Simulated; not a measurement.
# RbCuF3 in a distorted perovskite structure: screened interactions by constrained RPA, part 2 of 2

Aim: the screened on-site interactions of Cu in RbCuF3 in a distorted perovskite structure, for one or more choices of the target bands.

LDA, without spin polarisation; plane waves, no spin–orbit coupling.

So far. Step 3 (Target: d shell, bands v5 to v1 (loose bound)): On average 77 % of these bands' weight lies on the d shell and 21 % on ligand p. Step 4 (Target: d shell, bands v5 to v1 (sum over bands …): On average 77 % of these bands' weight lies on the d shell and 21 % on ligand p.

## Step 5: Target: d shell, bands v5 to v1 (tighter bound)

The whole shell is the model, so no transition inside it screens. The bound on the screening is tightened.

File input.yaml:

```yaml
crystal:
  lattice:
    - [3.948731603, 0.0, 0.0]
    - [0.0, 4.289205448, 0.0]
    - [0.0, 0.0, 4.289205448]
  atoms:
    - { symbol: Rb, position: [0.5, 0.5, 0.5] }
    - { symbol: Cu, position: [0.0, 0.0, 0.0] }
    - { symbol: F, position: [0.5, 0.0, 0.0] }
    - { symbol: F, position: [0.0, 0.5, 0.0] }
    - { symbol: F, position: [0.0, 0.0, 0.5] }
kpoints:
  mp_grid: { grid: [4, 4, 4] }
hamiltonian:
  xc: lda
scf:
  occupations: { method: fermi_dirac, width: 0.1 }
  n_extra_bands: 16
output:
  eigenvalues: true
  crpa:
    kmesh: [4, 4, 4]
    target_bands: [v5, v1]
    projections: [{ species: Cu, l: d }]
    accuracy: medium
magnetization:
  spin_polarized: false
```

Run with:

```
> dft run input.yaml --threads 4 --pin off --max-ram 8192MiB --backend cpu --events-out ev --progress --plain --runs-dir out
```

Numbers of over 12 decimals in the logs are rounded to 6 here.

Output:

```text
[...]
Crystal: 5 atoms, lattice volume = 72.646 Å³
Basis set: ecut = 420 eV, 1421 PW (Γ)
Bands: 41, of which v1, the nominal top of the filled ones, is band 25 counted from 1 (24 counted from 0)
Symmetry: 16 space group operations
[...]
k-points: 18 of 64
[...]
χ-basis size per q: N_G = 252..272
[...]
screened: U = 7.4743 eV, U' = 6.2895 eV, J = 0.5722 eV
      screened d-shell averages: U_bar = F0 = 6.5265 eV, J_bar = 0.8092 eV
      screened, to within: U = 2.5e-2 eV, U' = 2.5e-2 eV, J = 8.7e-4 eV
      screened d-shell averages, to within: U_bar = 2.3e-2 eV, J_bar = 1.3e-3 eV
      bare: V = 21.4156 eV, V' = 19.9419 eV, J = 0.6938 eV
      bare d-shell averages: V_bar = F0 = 20.2366 eV, J_bar = 0.9885 eV
[...]
[key lines of the parts left out:]
SCF converged after 9 iterations
Free energy (F): -12109.569743 eV
Fermi energy:    4.816701 eV
```

The job ended after 3.4 min (4 threads of Arm Neoverse V1, shared host; peak memory 0.61 GiB).

On average 77 % of these bands' weight lies on the d shell and 21 % on ligand p.

```
shell  U (eV)  U′ (eV)  J (eV)  bare U (eV)  bare J (eV)
Cu2 d    7.47     6.29    0.57        21.42         0.69
```

## Step 6: Target: d shell with ligand p, bands v14 to v1 (loose bound)

With the ligand bands in the model the orbitals are more compact and transitions between ligand and shell no longer screen. The screening is solved for all empty bands at once, to a loose bound.

Edit input.yaml of step 5 so:

```diff
@@ -22,5 +22,5 @@
     kmesh: [4, 4, 4]
-    target_bands: [v5, v1]
-    projections: [{ species: Cu, l: d }]
-    accuracy: medium
+    target_bands: [v14, v1]
+    projections: [{ species: Cu, l: d }, { species: F, l: p }]
+    accuracy: low
 magnetization:
```

Output:

```text
[...]
Crystal: 5 atoms, lattice volume = 72.646 Å³
Basis set: ecut = 420 eV, 1421 PW (Γ)
Bands: 41, of which v1, the nominal top of the filled ones, is band 25 counted from 1 (24 counted from 0)
Symmetry: 16 space group operations
[...]
k-points: 18 of 64
[...]
screened: U = 9.2598 eV, U' = 7.5822 eV, J = 0.8239 eV
      screened, to within: U = 9.9e-2 eV, U' = 9.8e-2 eV, J = 9.7e-3 eV
      bare: V = 21.8254 eV, V' = 19.7283 eV, J = 1.0330 eV
    Site 4, 2P, 3 of 3 p orbitals (Wannier functions 12, 13, 14; wannier90's mr 1, 2, 3):
      screened: U = 9.2598 eV, U' = 7.5822 eV, J = 0.8239 eV
      screened, to within: U = 9.9e-2 eV, U' = 9.8e-2 eV, J = 9.7e-3 eV
      bare: V = 21.8254 eV, V' = 19.7283 eV, J = 1.0330 eV
[...]
[key lines of the parts left out:]
SCF converged after 9 iterations
Free energy (F): -12109.569743 eV
Fermi energy:    4.816701 eV
```

Elapsed: 9.1 min, on 4 threads; peak memory 0.72 GiB.

On average 35 % of these bands' weight lies on the d shell and 61 % on ligand p.

```
shell  U (eV)  U′ (eV)  J (eV)  bare U (eV)  bare J (eV)
Cu2 d   11.61     9.95    0.83        28.14         0.98
 F3 p    9.45     7.75    0.83        22.00         1.04
 F4 p    9.26     7.58    0.82        21.83         1.03
 F5 p    9.26     7.58    0.82        21.83         1.03
```

## Step 7: Target: d shell with ligand p, bands v14 to v1 (sum over bands, screening cutoff 68 eV, 20 empty bands)

With the ligand bands in the model the orbitals are more compact and transitions between ligand and shell no longer screen. The screening is summed over a limited number of empty bands, which is cheaper and leaves a tail out.

Edit input.yaml of step 6 so:

```diff
@@ -24,3 +24,5 @@
     projections: [{ species: Cu, l: d }, { species: F, l: p }]
-    accuracy: low
+    accuracy: sum_over_states
+    n_empty_bands: 20
+    ecut_chi: 68
 magnetization:
```

Output:

```text
[...]
Crystal: 5 atoms, lattice volume = 72.646 Å³
Basis set: ecut = 420 eV, 1421 PW (Γ)
Bands: 41, of which v1, the nominal top of the filled ones, is band 25 counted from 1 (24 counted from 0)
Symmetry: 16 space group operations
[...]
k-points: 18 of 64
[...]
bare: V = 22.0016 eV, V' = 19.8783 eV, J = 1.0431 eV
    Site 3, 2P, 3 of 3 p orbitals (Wannier functions 9, 10, 11; wannier90's mr 1, 2, 3):
      screened: U = 10.2240 eV, U' = 8.3992 eV, J = 0.8975 eV
      bare: V = 21.8254 eV, V' = 19.7283 eV, J = 1.0330 eV
    Site 4, 2P, 3 of 3 p orbitals (Wannier functions 12, 13, 14; wannier90's mr 1, 2, 3):
      screened: U = 10.2240 eV, U' = 8.3992 eV, J = 0.8975 eV
      bare: V = 21.8254 eV, V' = 19.7283 eV, J = 1.0330 eV
[...]
[key lines of the parts left out:]
SCF converged after 9 iterations
Free energy (F): -12109.569743 eV
Fermi energy:    4.816701 eV
```

The job ended after 40 s (4 threads; peak memory 0.65 GiB).

On average 35 % of these bands' weight lies on the d shell and 61 % on ligand p.

```
shell  U (eV)  U′ (eV)  J (eV)  bare U (eV)  bare J (eV)
Cu2 d   13.55    11.85    0.84        28.14         0.98
 F3 p   10.47     8.63    0.91        22.00         1.04
 F4 p   10.22     8.40    0.90        21.83         1.03
 F5 p   10.22     8.40    0.90        21.83         1.03
```

## Step 8: Target: d shell with ligand p, bands v14 to v1 (tighter bound)

With the ligand bands in the model the orbitals are more compact and transitions between ligand and shell no longer screen. The bound on the screening is tightened.

Edit input.yaml of step 7 so:

```diff
@@ -24,5 +24,3 @@
     projections: [{ species: Cu, l: d }, { species: F, l: p }]
-    accuracy: sum_over_states
-    n_empty_bands: 20
-    ecut_chi: 68
+    accuracy: medium
 magnetization:
```

Output:

```text
[...]
Crystal: 5 atoms, lattice volume = 72.646 Å³
Basis set: ecut = 420 eV, 1421 PW (Γ)
Bands: 41, of which v1, the nominal top of the filled ones, is band 25 counted from 1 (24 counted from 0)
Symmetry: 16 space group operations
[...]
k-points: 18 of 64
[...]
screened: U = 9.2609 eV, U' = 7.5832 eV, J = 0.8239 eV
      screened, to within: U = 2.9e-2 eV, U' = 2.9e-2 eV, J = 1.2e-3 eV
      bare: V = 21.8254 eV, V' = 19.7283 eV, J = 1.0330 eV
    Site 4, 2P, 3 of 3 p orbitals (Wannier functions 12, 13, 14; wannier90's mr 1, 2, 3):
      screened: U = 9.2609 eV, U' = 7.5832 eV, J = 0.8239 eV
      screened, to within: U = 2.9e-2 eV, U' = 2.9e-2 eV, J = 1.2e-3 eV
      bare: V = 21.8254 eV, V' = 19.7283 eV, J = 1.0330 eV
[...]
[key lines of the parts left out:]
SCF converged after 9 iterations
Free energy (F): -12109.569743 eV
Fermi energy:    4.816701 eV
```

Wall time 10 min (4 threads); peak memory 0.76 GiB; 40 min of CPU time.

On average 35 % of these bands' weight lies on the d shell and 61 % on ligand p.

```
shell  U (eV)  U′ (eV)  J (eV)  bare U (eV)  bare J (eV)
Cu2 d   11.61     9.95    0.83        28.14         0.98
 F3 p    9.45     7.76    0.83        22.00         1.04
 F4 p    9.26     7.58    0.82        21.83         1.03
 F5 p    9.26     7.58    0.82        21.83         1.03
```

## Step 9: Side by side

```
               target                                                settings  U(Cu) (eV)  J (eV)  U over bare U  CPU time
              d shell                                             loose bound        7.47    0.57           0.35    11 min
              d shell  sum over bands, screening cutoff 68 eV, 20 empty bands        8.21    0.59           0.38      31 s
              d shell                                           tighter bound        7.47    0.57           0.35    13 min
d shell with ligand p                                             loose bound       11.61    0.83           0.41    35 min
d shell with ligand p  sum over bands, screening cutoff 68 eV, 20 empty bands       13.55    0.84           0.48   2.5 min
d shell with ligand p                                           tighter bound       11.61    0.83           0.41    40 min
```

## Step 10: Summary of results

```json
{"U(Cu), d shell": "7.47 eV", "U(Cu), d shell with ligand p": "11.6 eV", "J(Cu), d shell": "0.572 eV", "J(Cu), d shell with ligand p": "0.832 eV"}
```

What this shows: For Cu in RbCuF3 in a distorted perovskite structure the d shell model has U = 7.47 eV and J = 0.57 eV. In the d shell model screening cuts U from 21.4 to 7.47 eV, while J keeps 82 % of its bare value, since exchange moves no net charge and is hard to screen. U depends on the model: 7.47 eV for d shell and 11.61 eV for d shell with ligand p. A wider target removes more screening and makes the orbitals more compact. The plain sum over bands gives 8.21 eV, +10 % from the bounded value, at 0.040 times its CPU time. The open shell is treated without spin polarisation, as is usual for a model's starting point; a magnetic state would screen otherwise. The values are static and belong to projected orbitals on a coarse mesh, with which they are not converged; they are not the U of linear response. The cell was built from a prototype and relaxed; a distortion that needs a larger cell, or another structure that the compound may prefer, is not captured.

[Logs and program files are shortened in this print: banners, set-up blocks, solver, clock and traceback lines can be left out without a mark of their own.]

[Logs are printed without paths, hosts, clocks, repeated set-up lines and the standing remarks that a program may print on its own settings, such as how far it seeks lower states.]

[Hosts, paths, dates, database ids (printed as entryN), source tags and the programs' standing remarks are cut or masked in the printed files.]

[Where a cell is said to come from a database of computed structures, the database is the Materials Project.]
